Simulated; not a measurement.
# Simulated STM of Ni monolayer on Cu(100), started ferromagnetic

What would an STM show on Ni monolayer on Cu(100), started ferromagnetic at several biases?

Program: an electronic-structure code. Level of theory: plane-wave DFT, PBE, built-in PAW, in the first sound run; inputs show where later runs differ. Results are calculated unless marked as measured.

This is a report of a sequence of runs, with most program output left out.

**1. The starting structure**

The cell holds 10 atoms: 8 Cu and 2 Ni. Its edges and angles: a = 3.610 Å, b = 3.610 Å, c = 24.154 Å, α = 90.0°, β = 90.0°, γ = 90.0°. Vacuum lies along c.

**2. Relaxing the slab**

The structure is relaxed first, because levels and dipoles at a surface follow the positions of the outer atoms.

File input.yaml:

```yaml
crystal:
  lattice:
    - [3.61, 0.0, 0.0]
    - [0.0, 3.61, 0.0]
    - [0.0, 0.0, 24.1543636364]
  atoms:
    - { symbol: Cu, position: [0.0, 0.0, 0.3519032887] }
    - { symbol: Cu, position: [0.5, 0.5, 0.3519032887] }
    - { symbol: Cu, position: [0.0, 0.5, 0.4266309871] }
    - { symbol: Cu, position: [0.5, 0.0, 0.4266309871] }
    - { symbol: Cu, position: [0.0, 0.0, 0.5013586854] }
    - { symbol: Cu, position: [0.5, 0.5, 0.5013586854] }
    - { symbol: Cu, position: [0.0, 0.5, 0.5760863838] }
    - { symbol: Cu, position: [0.5, 0.0, 0.5760863838] }
    - { symbol: Ni, position: [0.0, 0.0, 0.6480967113], spin: 3.0 }
    - { symbol: Ni, position: [0.5, 0.5, 0.6480967113], spin: 3.0 }
magnetization:
  spin_polarized: true
kpoints:
  mp_grid: { grid: [8, 8, 1] }
hamiltonian:
  xc: pbe
scf:
  occupations: { method: fermi_dirac, width: 0.1 }
  convergence: { dr2_threshold: 1.0e-08 }
efield:
  axis: 3
  dipole_correction: true
  ramp_position: 0.97
  ramp_width: 0.06
relax:
  f_tol: 0.015
  max_steps: 90
  constraints: [{ sites: [0, 1, 2, 3] }]
output:
  write_potential: true
  write_density: true
  volumetric_format: npy
```

Command:

```console
$ dft run input.yaml --threads 4 --pin off --max-ram 6144MiB --backend cpu --events-out ev --progress --plain --runs-dir out
```

The job ended after 71 s (4 threads of Intel Xeon 6975P-C (Granite Rapids), shared host; peak memory 1.5 GiB).

Relaxation path:

| step | energy less that of the first step (eV) | largest force component (eV/Å) |
| --- | --- | --- |
| 1 | 0.0000 | 0.1805 |
| 2 | -0.0046 | 0.1141 |
| 3 | -0.0076 | 0.0032 |

The run keeps the 16 symmetry operations that it works with, so distortions that break them were not tested.

The atoms that moved most (Å):

| atom | dx | dy | dz | length |
| --- | --- | --- | --- | --- |
| Cu7 | 0.000 | 0.000 | 0.059 | 0.059 |
| Cu8 | 0.000 | 0.000 | 0.059 | 0.059 |
| Ni10 | 0.000 | 0.000 | 0.046 | 0.046 |
| Ni9 | 0.000 | 0.000 | 0.046 | 0.046 |
| Cu5 | 0.000 | 0.000 | 0.025 | 0.025 |
| Cu6 | 0.000 | 0.000 | 0.025 | 0.025 |

This step gave:

* energy at zero smearing: -64677.5815 eV
* total moment: 1.158 μB
* work function, upper face: 4.893 eV
* work function, lower face: 4.556 eV
* dipole along the normal: -0.02430 e·Å
* step between the vacuum levels: 0.3374 eV

Site moment by atom:

| atom | site moment (μB) |
| --- | --- |
| Cu1 | 0.002 |
| Cu2 | 0.002 |
| Cu3 | 0.004 |
| Cu4 | 0.004 |
| Cu5 | -0.001 |
| Cu6 | -0.001 |
| Cu7 | 0.019 |
| Cu8 | 0.019 |
| Ni9 | 0.575 |
| Ni10 | 0.575 |

The relaxation took 3 steps and lowered the energy by 0.0076 eV; the largest force on the free atoms ends at 0.0032 eV/Å.

The work function of the upper face is 4.89 eV.

**3. Images and spectra**

This step: plane-wave DFT, PBE, built-in PAW; Tersoff-Hamann images.

In the Tersoff-Hamann model the current follows the density of the states between the Fermi level and the bias, at the tip's place. That density is a faint tail, so the mesh is dense, empty bands are added and converged tightly, and narrow windows give the spectrum.

File input.yaml:

```yaml
crystal:
  lattice:
    - [3.61, 0.0, 0.0]
    - [0.0, 3.61, 0.0]
    - [0.0, 0.0, 24.1543636364]
  atoms:
    - { symbol: Cu, position: [0.0, 0.0, 0.3519032887] }
    - { symbol: Cu, position: [0.5, 0.5, 0.3519032887] }
    - { symbol: Cu, position: [0.0, 0.5, 0.4266309871] }
    - { symbol: Cu, position: [0.5, 0.0, 0.4266309871] }
    - { symbol: Cu, position: [0.0, 0.0, 0.5024058664] }
    - { symbol: Cu, position: [0.5, 0.5, 0.5024058664] }
    - { symbol: Cu, position: [0.0, 0.5, 0.5785099751] }
    - { symbol: Cu, position: [0.5, 0.0, 0.5785099751] }
    - { symbol: Ni, position: [0.0, 0.0, 0.6500126375], spin: 3.0 }
    - { symbol: Ni, position: [0.5, 0.5, 0.6500126375], spin: 3.0 }
magnetization:
  spin_polarized: true
kpoints:
  mp_grid: { grid: [16, 16, 1] }
hamiltonian:
  xc: pbe
scf:
  occupations: { method: fermi_dirac, width: 0.05 }
  convergence: { dr2_threshold: 1.0e-09 }
  n_extra_bands: 22
efield:
  axis: 3
  dipole_correction: true
  ramp_position: 0.97
  ramp_width: 0.06
output:
  band_densities:
    - { e_range: [-0.2, 0] }
    - { e_range: [-0.7, 0] }
    - { e_range: [-1.5, 0] }
    - { e_range: [0, 0.2] }
    - { e_range: [0, 0.7] }
    - { e_range: [0, 1.5] }
    - { e_range: [-2.0, -1.8] }
    - { e_range: [-1.8, -1.6] }
    - { e_range: [-1.6, -1.4] }
    - { e_range: [-1.4, -1.2] }
    - { e_range: [-1.2, -1.0] }
    - { e_range: [-1.0, -0.8] }
    - { e_range: [-0.8, -0.6] }
    - { e_range: [-0.6, -0.4] }
    - { e_range: [-0.4, -0.2] }
    - { e_range: [0.2, 0.4] }
    - { e_range: [0.4, 0.6] }
    - { e_range: [0.6, 0.8] }
    - { e_range: [0.8, 1.0] }
    - { e_range: [1.0, 1.2] }
    - { e_range: [1.2, 1.4] }
    - { e_range: [1.4, 1.6] }
    - { e_range: [1.6, 1.8] }
    - { e_range: [1.8, 2.0] }
  band_residual_tolerance: 0.0001
  dos: { projected: true, e_range: [-5, 4] }
  write_potential: true
  write_density: true
  volumetric_format: npy
```

Run time: 1.8 min. Hardware: 4 threads; peak memory 3.4 GiB; 7.1 min of CPU time.

This step gave:

```yaml
energy_at_zero_smearing: -64677.5999 eV
total_moment: 1.085 μB
work_function_upper_face: 4.899 eV
work_function_lower_face: 4.529 eV
dipole_along_the_normal: -0.02666 e·Å
decay_constant_at_minus_0p2_v: 1.243 Å⁻¹
decay_constant_at_minus_0p7_v: 1.239 Å⁻¹
decay_constant_at_minus_1p5_v: 1.268 Å⁻¹
decay_constant_at_plus_0p2_v: 1.182 Å⁻¹
decay_constant_at_plus_0p7_v: 1.113 Å⁻¹
decay_constant_at_plus_1p5_v: 1.068 Å⁻¹
step_between_the_vacuum_levels: 0.3702 eV
```

Tip height over the top atom over a1 and a2. Constant current at the density 1.559e-04 e/Å^3, sample bias -0.2 V.

Ten even steps from '_' (2.38 Å) to '@' (2.60 Å):
```
@@@@@@%%##**++==--::..________..::--==++**##%%@@@@
@@@@@@%%##**++==--::..________..::--==++**##%%@@@@
%%%%%%####**++==--::::........::::--==++**####%%%%
########**++++==----::::::::::::----==++++**######
********++++========------------========++++******
++++++++++============++++++++============++++++++
================++++++********++++++==============
----------====++++****########****++++====--------
::::::::--====++**####%%%%%%%%####**++====--::::::
......::::--==++**##%%%%@@@@%%%%##**++==--::::....
______..::--++**##%%%%@@@@@@@@%%%%##**++--::..____
______..::--++**##%%@@@@@@@@@@@@%%##**++--::..____
______..::--++**##%%@@@@@@@@@@@@%%##**++--::..____
______..::--++**##%%%%@@@@@@@@%%%%##**++--::..____
......::::--==++**##%%%%@@@@%%%%##**++==--::::....
::::::::--====++**####%%%%%%%%####**++====--::::::
----------====++++****########****++++====--------
================++++++********++++++==============
++++++++++============++++++++============++++++++
********++++========------------========++++******
########**++++==----::::::::::::----==++++**######
%%%%%%####**++==--::::........::::--==++**####%%%%
@@@@@@%%##**++==--::..________..::--==++**##%%@@@@
@@@@@@%%##**++==--::..________..::--==++**##%%@@@@
@@@@@@%%##**++==--::..________..::--==++**##%%@@@@
```
Columns: a1 from 0 to 0.96; rows upwards: a2 from 0 to 0.96.

Tip height over the top atom over a1 and a2. Constant current at the density 1.513e-04 e/Å^3, sample bias -0.2 V, tip polarisation 0.4 along the up spin.

Values in Å, 12 rows by 16 columns, each cell a mean:
```
2.57 2.56 2.55 2.52 2.49 2.46 2.44 2.42 2.42 2.43 2.45 2.47 2.50 2.53 2.55 2.57
2.55 2.54 2.53 2.51 2.49 2.47 2.46 2.45 2.45 2.45 2.46 2.48 2.50 2.52 2.53 2.54
2.51 2.51 2.50 2.49 2.49 2.49 2.49 2.49 2.49 2.49 2.49 2.49 2.49 2.50 2.50 2.51
2.47 2.47 2.47 2.48 2.49 2.51 2.52 2.53 2.53 2.52 2.52 2.50 2.49 2.48 2.47 2.47
2.43 2.44 2.45 2.47 2.50 2.53 2.54 2.56 2.56 2.55 2.54 2.52 2.49 2.47 2.45 2.44
2.41 2.42 2.45 2.47 2.50 2.53 2.56 2.57 2.58 2.57 2.55 2.52 2.49 2.46 2.44 2.42
2.42 2.43 2.45 2.47 2.50 2.53 2.55 2.57 2.57 2.56 2.55 2.52 2.49 2.46 2.44 2.42
2.45 2.45 2.46 2.48 2.50 2.52 2.53 2.55 2.55 2.54 2.53 2.51 2.49 2.47 2.46 2.45
2.49 2.49 2.49 2.49 2.49 2.50 2.50 2.51 2.51 2.51 2.50 2.49 2.49 2.49 2.49 2.49
2.53 2.53 2.51 2.50 2.49 2.48 2.47 2.47 2.47 2.47 2.47 2.48 2.49 2.51 2.52 2.53
2.56 2.55 2.54 2.52 2.49 2.47 2.45 2.44 2.43 2.44 2.45 2.48 2.50 2.52 2.55 2.56
2.58 2.57 2.55 2.52 2.49 2.46 2.44 2.42 2.41 2.42 2.44 2.47 2.51 2.53 2.56 2.57
```
Columns: a1 from 0 to 0.96; rows upwards: a2 from 0 to 0.96.

Tip height over the top atom over a1 and a2. Constant current at the density 3.884e-06 e/Å^3, sample bias -0.2 V, tip polarisation 0.4 along the up spin.

Ten even steps from '_' (3.986 Å) to '@' (4.014 Å):
```
@@@@@@%%##**++--::....________....::--++**##%%@@@@
@@@@%%%%##**++==--::....____....::--==++**##%%%%@@
%%%%%%##****====--::::........::::--====****##%%%%
######****++====----::::::::::::----====++****####
********++++======----------------======++++******
++++++========================================++++
----============++++++++****++++++++============--
::::------====++++****########****++++====------::
....::::----==++**######%%%%######**++==----::::..
......::::--==++**##%%%%%%%%%%%%##**++==--::::....
____....::--==++####%%@@@@@@@@%%####++==--::....__
______..::--==**##%%%%@@@@@@@@%%%%##**==--::..____
______..::--==**##%%%%@@@@@@@@%%%%##**==--::..____
____....::--==++####%%@@@@@@@@%%####++==--::....__
......::::--==++**##%%%%%%%%%%%%##**++==--::::....
....::::----==++**######%%%%######**++==----::::..
::::------====++++****########****++++====------::
----============++++++++****++++++++============--
++++++========================================++++
********++++======----------------======++++******
######****++====----::::::::::::----====++****####
%%%%%%##****====--::::........::::--====****##%%%%
@@@@%%%%##**++==--::....____....::--==++**##%%%%@@
@@@@@@%%##**++--::....________....::--++**##%%@@@@
@@@@@@%%##**++--::....________....::--++**##%%@@@@
```
Columns: a1 from 0 to 0.96; rows upwards: a2 from 0 to 0.96.

Tip height over the top atom over a1 and a2. Constant current at the density 4.489e-05 e/Å^3, sample bias -1.5 V.

Ten even steps from '_' (3.991 Å) to '@' (4.009 Å):
```
@@@@%%%%##**++--::::..________..::::--++**##%%%%@@
@@%%%%%%##**==----::....____....::----==**##%%%%%%
%%%%%%##****====--::::........::::--====****##%%%%
######****++====----::::::::::::----====++****####
********++++======----------------======++++******
++++============================================++
------==========++++++********++++++==========----
::::------====++******########******++====------::
..::::::----==++**######%%%%######**++==----::::::
......::::--==++**##%%%%%%%%%%%%##**++==--::::....
____....::--==**####%%@@@@@@@@%%####**==--::....__
______..::--==**##%%%%@@@@@@@@%%%%##**==--::..____
______..::--==**##%%%%@@@@@@@@%%%%##**==--::..____
____....::--==**####%%@@@@@@@@%%####**==--::....__
......::::--==++**##%%%%%%%%%%%%##**++==--::::....
..::::::----==++**######%%%%######**++==----::::::
::::------====++******########******++====------::
------==========++++++********++++++==========----
++++============================================++
********++++======----------------======++++******
######****++====----::::::::::::----====++****####
%%%%%%##****====--::::........::::--====****##%%%%
@@%%%%%%##**==----::....____....::----==**##%%%%%%
@@@@%%%%##**++--::::..________..::::--++**##%%%%@@
@@@@@@%%##**++--::....________....::--++**##%%@@@@
```
Columns: a1 from 0 to 0.96; rows upwards: a2 from 0 to 0.96.

Density over a1 and a2. Constant height 4 Å over the top atom, sample bias -1.5 V, tip polarisation 0.4 along the up spin.

Ten even steps from '0' (4.16 × 1e-5 e/Å³) to '9' (4.37 × 1e-5 e/Å³):
```
9998765321000000123567899
9988765422100001224567889
8887665432111111234566788
7776655433222222334556677
6666554443333333344455666
5555544444444444444445555
3344444555555555555444443
2223344556667766655443322
1122334566778877665433221
0011234567889988765432110
0001234567899998765432100
0001234578999999875432100
0001234578999999875432100
0001234567899998765432100
0011234567889988765432110
1122334566778877665433221
2223344556667766655443322
3344444555555555555444443
5555544444444444444445555
6666554443333333344455666
7776655433222222334556677
8887665432111111234566788
9988765422100001224567889
9998765321000000123567899
9998765321000000123567899
```
Columns: a1 from 0 to 0.96; rows upwards: a2 from 0 to 0.96.

Table of local density of states 4 A over the top atom by energy, zero at the Fermi level; values in e/(Å³ eV):

| energy (eV) | mean over the cell | over the first top atom | over the second top atom | over Ni (atom 9) | over Cu (atom 7) |
| --- | --- | --- | --- | --- | --- |
| -1.90 | 1.2e-6 | 1.1e-6 | 1.1e-6 | 1.1e-6 | 1.3e-6 |
| -1.70 | 2.7e-6 | 2.4e-6 | 2.4e-6 | 2.4e-6 | 3.0e-6 |
| -1.50 | 1.0e-5 | 8.9e-6 | 8.9e-6 | 8.9e-6 | 1.1e-5 |
| -1.30 | 7.2e-6 | 6.2e-6 | 6.2e-6 | 6.2e-6 | 8.1e-6 |
| -1.10 | 4.3e-5 | 4.2e-5 | 4.2e-5 | 4.2e-5 | 4.3e-5 |
| -0.90 | 2.9e-5 | 2.9e-5 | 2.9e-5 | 2.9e-5 | 2.8e-5 |
| -0.70 | 7.7e-5 | 7.9e-5 | 7.9e-5 | 7.9e-5 | 7.5e-5 |
| -0.50 | 2.2e-5 | 2.3e-5 | 2.3e-5 | 2.3e-5 | 2.0e-5 |
| -0.30 | 2.2e-5 | 2.4e-5 | 2.4e-5 | 2.4e-5 | 2.0e-5 |
| -0.10 | 1.9e-5 | 2.0e-5 | 2.0e-5 | 2.0e-5 | 1.8e-5 |
| 0.10 | 1.9e-5 | 1.9e-5 | 1.9e-5 | 1.9e-5 | 1.8e-5 |
| 0.30 | 4.6e-5 | 4.7e-5 | 4.7e-5 | 4.7e-5 | 4.6e-5 |
| 0.50 | 4.7e-5 | 4.7e-5 | 4.7e-5 | 4.7e-5 | 4.6e-5 |
| 0.70 | 3.0e-5 | 3.1e-5 | 3.1e-5 | 3.1e-5 | 3.0e-5 |
| 0.90 | 7.5e-5 | 7.7e-5 | 7.7e-5 | 7.7e-5 | 7.4e-5 |
| 1.10 | 5.0e-5 | 5.1e-5 | 5.1e-5 | 5.1e-5 | 4.9e-5 |
| 1.30 | 6.5e-5 | 6.5e-5 | 6.5e-5 | 6.5e-5 | 6.5e-5 |
| 1.50 | 1.4e-4 | 1.5e-4 | 1.5e-4 | 1.5e-4 | 1.4e-4 |
| 1.70 | 1.2e-4 | 1.2e-4 | 1.2e-4 | 1.2e-4 | 1.1e-4 |
| 1.90 | 3.0e-4 | 3.0e-4 | 3.0e-4 | 3.0e-4 | 3.0e-4 |

Spin polarisation of the vacuum states at 4 A against energy, zero at the Fermi level:

| energy (eV) | mean over the cell | over the first top atom | over the second top atom | over Ni (atom 9) | over Cu (atom 7) |
| --- | --- | --- | --- | --- | --- |
| -1.90 | 0.00785 | -0.0629 | -0.0616 | -0.0629 | 0.0608 |
| -1.70 | 0.373 | 0.320 | 0.321 | 0.320 | 0.412 |
| -1.50 | 0.702 | 0.679 | 0.679 | 0.679 | 0.720 |
| -1.30 | 0.0477 | 0.0984 | 0.0976 | 0.0984 | 0.00432 |
| -1.10 | 0.294 | 0.345 | 0.345 | 0.345 | 0.247 |
| -0.90 | 0.626 | 0.676 | 0.675 | 0.676 | 0.582 |
| -0.70 | -0.692 | -0.665 | -0.665 | -0.665 | -0.719 |
| -0.50 | -0.131 | -0.129 | -0.129 | -0.129 | -0.129 |
| -0.30 | -0.319 | -0.362 | -0.361 | -0.362 | -0.272 |
| -0.10 | 0.00367 | -0.0333 | -0.0327 | -0.0333 | 0.0384 |
| 0.10 | -0.451 | -0.466 | -0.466 | -0.466 | -0.435 |
| 0.30 | 0.155 | 0.163 | 0.163 | 0.163 | 0.147 |
| 0.50 | 0.193 | 0.181 | 0.181 | 0.181 | 0.206 |
| 0.70 | -0.146 | -0.127 | -0.128 | -0.127 | -0.165 |
| 0.90 | -0.0569 | -0.059 | -0.0590 | -0.059 | -0.0548 |
| 1.10 | -0.0434 | -0.0592 | -0.0589 | -0.0592 | -0.0276 |
| 1.30 | 0.165 | 0.172 | 0.172 | 0.172 | 0.158 |
| 1.50 | -0.0702 | -0.0729 | -0.0729 | -0.0729 | -0.0676 |
| 1.70 | 0.0791 | 0.0809 | 0.0809 | 0.0809 | 0.0772 |
| 1.90 | -0.0395 | -0.0399 | -0.0399 | -0.0399 | -0.0391 |

States from -0.7 to 0 eV. The planar mean of the window's density by height over the top atom:

| height over the top atom (Å) | planar mean of the window's density (e/Å³) |
| --- | --- |
| 1.50 | 0.00936 |
| 1.75 | 0.00520 |
| 2.00 | 0.00283 |
| 2.25 | 0.00155 |
| 2.50 | 8.5e-4 |
| 2.75 | 4.6e-4 |
| 3.00 | 2.5e-4 |
| 3.25 | 1.4e-4 |
| 3.50 | 7.5e-5 |
| 3.75 | 4.0e-5 |
| 4.00 | 2.2e-5 |
| 4.25 | 1.2e-5 |
| 4.50 | 6.3e-6 |
| 4.75 | 3.3e-6 |
| 5.00 | 1.8e-6 |
| 5.25 | 9.5e-7 |
| 5.50 | 5.0e-7 |
| 5.75 | 2.7e-7 |
| 6.00 | 1.4e-7 |
| 6.25 | 7.6e-8 |
| 6.50 | 4.0e-8 |
| 6.75 | 2.2e-8 |

[end of part 1 of 2]

[Logs are printed without paths, hosts, clocks, repeated set-up lines and the standing remarks that a program may print on its own settings, such as how far it seeks lower states.]

[Hosts, paths, dates, database ids (printed as entryN), source tags and the programs' standing remarks are cut or masked in the printed files.]
